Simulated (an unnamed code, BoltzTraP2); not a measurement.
**Carriers in Cu3SF (invented, antiperovskite type)**

Aim: where do the bands of Cu3SF (invented, antiperovskite type) have their extrema, how heavy are electrons and holes, and what Seebeck coefficient follows?

Program: the unnamed code. Level of theory: DFT PBEsol, scalar-relativistic, plane waves, PAW. Results are calculated unless marked as measured.

This is a report of a sequence of runs, with most program output left out.

## (1) Starting point

The structure is cubic, space group Pm-3m (No. 221). Conventional cell: a = 5.220 Å, b = 5.220 Å, c = 5.220 Å, α = 90.00°, β = 90.00°, γ = 90.00°. Nearest to F lie 12 Cu at 3.69 Å. S has 6 Cu at 2.61 Å nearest. Cu has 2 S at 2.61 Å nearest. Farther neighbours and most contacts between anions are not listed.

## (2) A first look on a coarse mesh

A coarse mesh with broad smearing shows cheaply whether there is a gap and how far the cell is from rest. The later settings follow from it.

Contents of input.yaml:

```yaml
crystal:
  lattice:
    - [5.22, 0.0, 0.0]
    - [0.0, 5.22, 0.0]
    - [0.0, 0.0, 5.22]
  atoms:
    - { symbol: F, position: [0.0, 0.0, 0.0] }
    - { symbol: S, position: [0.5, 0.5, 0.5] }
    - { symbol: Cu, position: [0.5, 0.5, 0.0] }
    - { symbol: Cu, position: [0.5, 0.0, 0.5] }
    - { symbol: Cu, position: [0.0, 0.5, 0.5] }
kpoints:
  mp_grid: { grid: [4, 4, 4] }
hamiltonian:
  xc: pbesol
scf:
  occupations: { method: gaussian, width: 0.1 }
output:
  forces: true
  stress: true
  eigenvalues: true
```

Started as:

```console
> dft run input.yaml --threads 4 --pin off --max-ram 9216MiB --backend cpu --events-out ev --progress --plain --runs-dir out
```

Run time: 0.88 s. Hardware: 4 threads of Intel Xeon Platinum 8488C (Sapphire Rapids), shared host; peak memory 0.51 GiB.

A gap read on the k-mesh alone can miss the band edges.

Numbers from this step:

- free energy: -21445.2697 eV
- energy at zero smearing: -21445.2688 eV
- smearing term TS: 0.001884 eV
- pressure: -11.85 GPa
- energy per atom: -4289.0538 eV
- volume per atom: 28.45 Å³
- VBM k: 0, -0.5, -0.5
- CBM k: 0, 0, 0
- gap on the ground-state mesh: 0.2046 eV
- direct gap on the ground-state mesh: 0.5330 eV

The cell starts stretched (-11.8 GPa), and the mesh shows a gap of 0.20 eV.

## (3) Rough relaxation

The start is far from rest, so a rough relaxation on the coarse mesh comes first.

Edit input.yaml of step 2 so:

```diff
@@ -21 +21,6 @@
   eigenvalues: true
+relax:
+  adjacent_minimum: "off"
+  f_tol: 0.05
+  max_steps: 80
+  cell: { stress_tol: 0.5 }
```

Run time: 6.5 s. Hardware: 4 threads; peak memory 0.56 GiB.

The steps of the relaxation:

| step | energy less that of the first step (eV) | largest force component (eV/Å) | pressure (GPa) | volume (Å³) |
| --- | --- | --- | --- | --- |
| 1 | 0.0000 | 0.0000 | -11.85 | 142.24 |
| 2 | -1.5612 | 0.0000 | -13.03 | 122.43 |
| 3 | -3.0434 | 0.0000 | -12.86 | 104.56 |
| 4 | -4.2123 | 0.0000 | -9.18 | 88.51 |
| 5 | -4.6210 | 0.0000 | 2.64 | 74.20 |
| 6 | -4.6342 | 0.0000 | -0.26 | 76.51 |
| 7* | -4.6179 | 0.0000 | -0.48 | 76.51 |

Relaxation steps marked * repeat the geometry before them on a plane-wave basis chosen anew for their cell, so energy and pressure can jump there.

Forces are held to the 48 operations that the run works with; a distortion that breaks them can't arise in this run.

| cell as run | before | after | change |
| --- | --- | --- | --- |
| a (Å) | 5.220 | 4.245 | -18.7 % |
| b (Å) | 5.220 | 4.245 | -18.7 % |
| c (Å) | 5.220 | 4.245 | -18.7 % |
| volume (Å³/atom) | 28.45 | 15.30 | -46.2 % |

Numbers from this step:

```
free energy                         : -21449.8877 eV
pressure                            : -0.4802 GPa
energy per atom                     : -4289.9775 eV
volume per atom                     : 15.30 Å³
VBM k                               : -0.5, -0.5, -0.5
CBM k                               : 0, -0.5, -0.5
gap on the ground-state mesh        : 1.631 eV
direct gap on the ground-state mesh : 1.778 eV
```

The relaxation ends with a pressure of -0.48 GPa.

## (4) Relaxing the structure

Band edges move by tens of meV for each per cent of volume, so cell and ions are relaxed before anything is read from the bands.

Contents of input.yaml:

```yaml
crystal:
  lattice:
    - [4.2451901856, 0.0, 0.0]
    - [0.0, 4.2451901856, 0.0]
    - [0.0, 0.0, 4.2451901856]
  atoms:
    - { symbol: F, position: [0.0, 0.0, 0.0] }
    - { symbol: S, position: [0.5, 0.5, 0.5] }
    - { symbol: Cu, position: [0.5, 0.5, 0.0] }
    - { symbol: Cu, position: [0.5, 0.0, 0.5] }
    - { symbol: Cu, position: [0.0, 0.5, 0.5] }
kpoints:
  mp_grid: { grid: [6, 6, 6] }
hamiltonian:
  xc: pbesol
scf:
  occupations: { method: gaussian, width: 0.02 }
output:
  forces: true
  stress: true
  eigenvalues: true
  write_density: true
  write_potential: true
  elf: true
  volumetric_format: npy
relax:
  adjacent_minimum: "off"
  f_tol: 0.005
  max_steps: 80
  cell: { stress_tol: 0.05 }
```

Elapsed: 3.6 s, on 4 threads; peak memory 0.51 GiB.

Step by step:

```
step  energy less that of the first step (eV)  largest force component (eV/Å)  pressure (GPa)  volume (Å³)
   1                                   0.0000                          0.0000           -0.56        76.51
   2                                  -0.0011                          0.0000           -0.23        76.22
   3                                  -0.0016                          0.0000            0.00        76.03
  4*                                  -0.0007                          0.0000           -0.01        76.03
```

Relaxation steps marked * repeat the geometry before them on a plane-wave basis chosen anew for their cell, so energy and pressure can jump there.

The run keeps the 48 symmetry operations that it works with, so distortions that break them were not tested.

```csv
"conventional cell, symmetrised",before,after,change
a (Å),4.245,4.236,-0.2 %
b (Å),4.245,4.236,-0.2 %
c (Å),4.245,4.236,-0.2 %
volume (Å³/atom),15.30,15.21,-0.6 %
```

Final coordinates:

```xyz
5
Lattice="4.2363 0.0000 0.0000 0.0000 4.2363 0.0000 0.0000 0.0000 4.2363" Properties=species:S:1:pos:R:3 pbc="T T T"
F     0.0000    0.0000    0.0000
S     2.1182    2.1182    2.1182
Cu    2.1182    2.1182    0.0000
Cu    2.1182    0.0000    2.1182
Cu    0.0000    2.1182    2.1182
```

This step gave:

| Item | Value |
| --- | --- |
| free energy | -21449.8928 eV |
| pressure | -0.008646 GPa |
| energy per atom | -4289.9786 eV |
| volume per atom | 15.21 Å³ |
| gap on the ground-state mesh | 1.618 eV |
| direct gap on the ground-state mesh | 1.767 eV |

ELF in the ac plane at fractional y = 0.500, with atoms of S and Cu within 0.2 Å of it. It is the smooth field of the valence electrons, not physical close to the nuclei.

Ten even steps from '0' (0.03) to '9' (0.87), each cell a mean:
```
00011268521100
00011123211100
11111222221111
11124666653111
22137888885212
64138853686225
96238710386238
85138731586226
32137877886212
11125788874111
11112333332111
00011112111100
00011256421100
00011389621100
```
Columns run along a (4.2 Å), rows up along c (4.2 Å). Atoms in or near the plane, at fractional coordinates: S at (0.50, 0.50), Cu at (0.50, 0.00), Cu at (0.00, 0.50).

Valence density in the ac plane at fractional y = 0.500, with atoms of S and Cu within 0.2 Å of it. It is the smooth field of the valence electrons, not physical close to the nuclei.

Ten steps, logarithmic in the rise over the least value, from '0' (0 e/Å³) to '9' (56 e/Å³), each cell a mean:
```
00001478731000
00000245410000
00000112110000
10000111110001
32101122211113
86211221221147
98312210121258
87311211221147
54211222211124
11000112110001
00000111100000
00000233210000
00001478620000
00001589831000
```
Columns run along a (4.2 Å), rows up along c (4.2 Å). Atoms in or near the plane, at fractional coordinates: S at (0.50, 0.50), Cu at (0.50, 0.00), Cu at (0.00, 0.50).

Electrostatic potential energy in the ac plane at fractional y = 0.500, with atoms of S and Cu within 0.2 Å of it. With pseudopotentials it is smooth inside the atoms' cores, unlike the true potential.

Ten even steps from '_' (-45 eV) to '@' (13 eV), each cell a mean:
```
@@@@@@@@##::______==%%@@@@@@
@@@@@@@@%%++::..--**%%@@@@@@
@@@@@@@@@@%%****##%%@@@@@@@@
%%%%@@@@@@%%######%%@@@@%%%%
--++##%%%%**==--++##%%%%**==
__..==####--::::::++####--__
____--##**::--==::--##**..__
____==##**--::--::==##**::__
..--**%%%%++--::--**%%%%++::
**##%%@@@@%%****##%%@@@@%%##
@@@@@@@@@@%%######%%@@@@@@@@
@@@@@@@@%%**==--==##@@@@@@@@
@@@@@@@@##--____..++%%@@@@@@
@@@@@@@@**..______--%%@@@@@@
```
Columns run along a (4.2 Å; values clipped at the 3rd and 97th percentile), rows up along c (4.2 Å). Atoms in or near the plane, at fractional coordinates: S at (0.50, 0.50), Cu at (0.50, 0.00), Cu at (0.00, 0.50).

## (5) Tight relaxation

The runs that follow take small differences, which need a base closer to rest than an ordinary relaxation gives.

Contents of input.yaml:

```yaml
crystal:
  lattice:
    - [4.2363483726, 0.0, 0.0]
    - [0.0, 4.2363483726, 0.0]
    - [0.0, 0.0, 4.2363483726]
  atoms:
    - { symbol: F, position: [0.0, 0.0, 0.0] }
    - { symbol: S, position: [0.5, 0.5, 0.5] }
    - { symbol: Cu, position: [0.5, 0.5, 0.0] }
    - { symbol: Cu, position: [0.5, 0.0, 0.5] }
    - { symbol: Cu, position: [0.0, 0.5, 0.5] }
kpoints:
  mp_grid: { grid: [6, 6, 6] }
hamiltonian:
  xc: pbesol
scf:
  occupations: { method: fixed }
output:
  forces: true
  stress: true
  eigenvalues: true
relax:
  adjacent_minimum: "off"
  f_tol: 0.001
  max_steps: 60
  cell: { stress_tol: 0.01 }
```

Elapsed: 1.8 s, on 4 threads; peak memory 0.5 GiB.

Little changed from the start: no atom moved by 0.005 Å and no cell edge by 0.1 %.

Numbers from this step:

| Property | Result |
| --- | --- |
| pressure | -0.008643 GPa |

## (6) Band mesh and path

A mesh of 12×12×12 points at fixed density shows where the extrema lie and feeds the interpolation.

input.yaml, the sections that differ from step 5:

```yaml
kpoints:
  mp_grid: { grid: [6, 6, 6] }
  band_path:
    path:
      - [[0.0, 0.0, 0.0], [0.0, 0.5, 0.0], [0.5, 0.5, 0.0], [0.0, 0.0, 0.0], [0.5, 0.5, 0.5], [0.0, 0.5, 0.0]]
      - [[0.5, 0.5, 0.5], [0.5, 0.5, 0.0]]
    npoints: 8
scf:
  occupations: { method: gaussian, width: 0.01 }
  n_extra_bands: 11
output:
  eigenvalues: true
  boltztrap: { nscf_kmesh: [12, 12, 12] }
checkpoint:
  read: start.run
  write: ck
  compress: false
  write_wavefunctions: false
  write_every: 100000
# crystal, hamiltonian: as in step 5
# relax: removed
```

The job ended after 2.9 s (4 threads; peak memory 0.49 GiB).

Numbers from this step:

```
free energy : -21449.8929 eV
```

The electronic bands at the labelled points (eV, zero at the Fermi level of the run; v1 is the highest filled band, c1 the lowest empty one):

```
    point     v4     v3     v2     v1    c1    c2    c3    c4
        Γ  -2.14  -2.14  -2.14  -1.88  1.36  2.29  2.29  7.82
  halfway  -2.03  -1.99  -1.99  -1.97  1.80  2.48  3.35  6.57
        X  -1.85  -1.85  -1.85  -1.79  1.90  2.76  4.83  5.61
  halfway  -1.80  -1.62  -1.52  -1.18  2.03  2.55  3.93  5.46
        M  -1.73  -1.24  -0.96  -0.96  0.81  1.76  5.31  5.31
  halfway  -1.92  -1.78  -1.75  -1.44  2.10  3.22  3.58  4.56
        Γ  -2.14  -2.14  -2.14  -1.88  1.36  2.29  2.29  7.82
  halfway  -1.99  -1.50  -1.28  -1.28  3.38  3.59  3.59  4.36
        R  -2.02  -0.81  -0.81  -0.81  2.06  2.06  2.06  7.86
  halfway  -1.94  -1.28  -1.10  -1.10  2.73  3.03  3.75  3.94
        X  -1.85  -1.85  -1.85  -1.79  1.90  2.76  4.83  5.61
jump to R  -2.02  -0.81  -0.81  -0.81  2.06  2.06  2.06  7.86
  halfway  -1.99  -0.98  -0.92  -0.92  1.46  3.22  3.22  3.78
        M  -1.73  -1.24  -0.96  -0.96  0.81  1.76  5.31  5.31
```

On this path the gap is indirect, 1.62 eV, with the valence top at R and the conduction bottom at M. The least direct gap is 1.77 eV.

## (7) Effective masses

Central differences along 13 directions give the curvature at each extremum. Two step lengths are used, which the caption names.

input.yaml, the sections that differ from step 6:

```yaml
kpoints:
  mp_grid: { grid: [6, 6, 6] }
output:
  eigenvalues: true
  eigenstates:
    kpoints:
      - [0.0, -0.5, -0.5]
      - [0.005393886, -0.5, -0.5]
      - [0.0, -0.494606114, -0.5]
      - [0.0, -0.5, -0.494606114]
      - [0.003814054, -0.496185946, -0.5]
      - [0.003814054, -0.503814054, -0.5]
      - [0.003814054, -0.5, -0.496185946]
      - [0.003814054, -0.5, -0.503814054]
      [... 151 more points cut here ...]
# crystal, hamiltonian, scf, checkpoint: as in step 6
```

Run time: 3.7 s. Hardware: 4 threads; peak memory 0.59 GiB; 14 s of CPU time.

This step gave:

- gap: 1.618 eV
- least direct gap at the extrema: 1.767 eV

Principal masses from central differences at 0.008 and 0.03 1/Å; none where several bands meet, where no mass tensor could be fitted or where the gap at the point is too small for a parabola. Band extrema:

| band | point | k1 | k2 | k3 | valleys in the zone | degeneracy | E - E_VBM (eV) | direct gap there (eV) | m1 (m_e) | m2 (m_e) | m3 (m_e) | DOS mass of one valley (m_e) | conductivity mass (m_e) | non-parabolicity (1/eV) |
| --- | --- | --- | --- | --- | --- | --- | --- | --- | --- | --- | --- | --- | --- | --- |
| conduction | M | 0 | -0.5 | -0.5 | 3 | 1 | 1.618 | 1.767 | 0.19 | 0.19 | 0.589 | 0.277 | 0.246 | - |
| conduction | Γ | 0 | 0 | 0 | 1 | 1 | 2.173 | 3.24 | 0.52 | 0.52 | 0.52 | 0.52 | 0.52 | - |
| valence | R | -0.5 | -0.5 | -0.5 | 1 | 3 | 0 | 2.874 | - | - | - | - | - | - |

Cartesian directions of the cell. Directional masses, by row:

```csv
band,point,branch from the edge,offset from the edge (eV),m along 100 (m_e),m along 010 (m_e),m along 001 (m_e),m along 110 (m_e),m along 101 (m_e),m along 011 (m_e),m along 111 (m_e)
conduction,M,1,0,0.589,0.19,0.19,0.288,0.288,0.19,0.246
conduction,Γ,1,0,0.52,0.52,0.52,0.52,0.52,0.52,0.52
valence,R,1,0,2.85,2.85,2.85,4.96,4.96,4.96,3.83
valence,R,2,0,2.63,2.63,2.63,2.62,2.62,2.62,3.83
valence,R,3,0,2.63,2.63,2.63,1.89,1.89,1.89,1.69
```

The band alignment (eV, zero at the valence-band maximum):

```
              energy (eV)
conduction M         1.62
conduction Γ         2.17
   valence R         0.00
   valence R         0.00
   valence R         0.00
```

The refined gap is 1.618 eV, within a few meV of the value on the ground-state mesh. The valence top is threefold here, which spin–orbit coupling would split.

(Part 1 of 2 ends here.)

[Launcher and loader lines and one remark on files are left out of these logs.]

[Logs are printed without paths, hosts, clocks, repeated set-up lines and the standing remarks that a program may print on its own settings, such as how far it seeks lower states.]

[Hosts, paths, dates, database ids (printed as entryN), source tags and the programs' standing remarks are cut or masked in the printed files.]
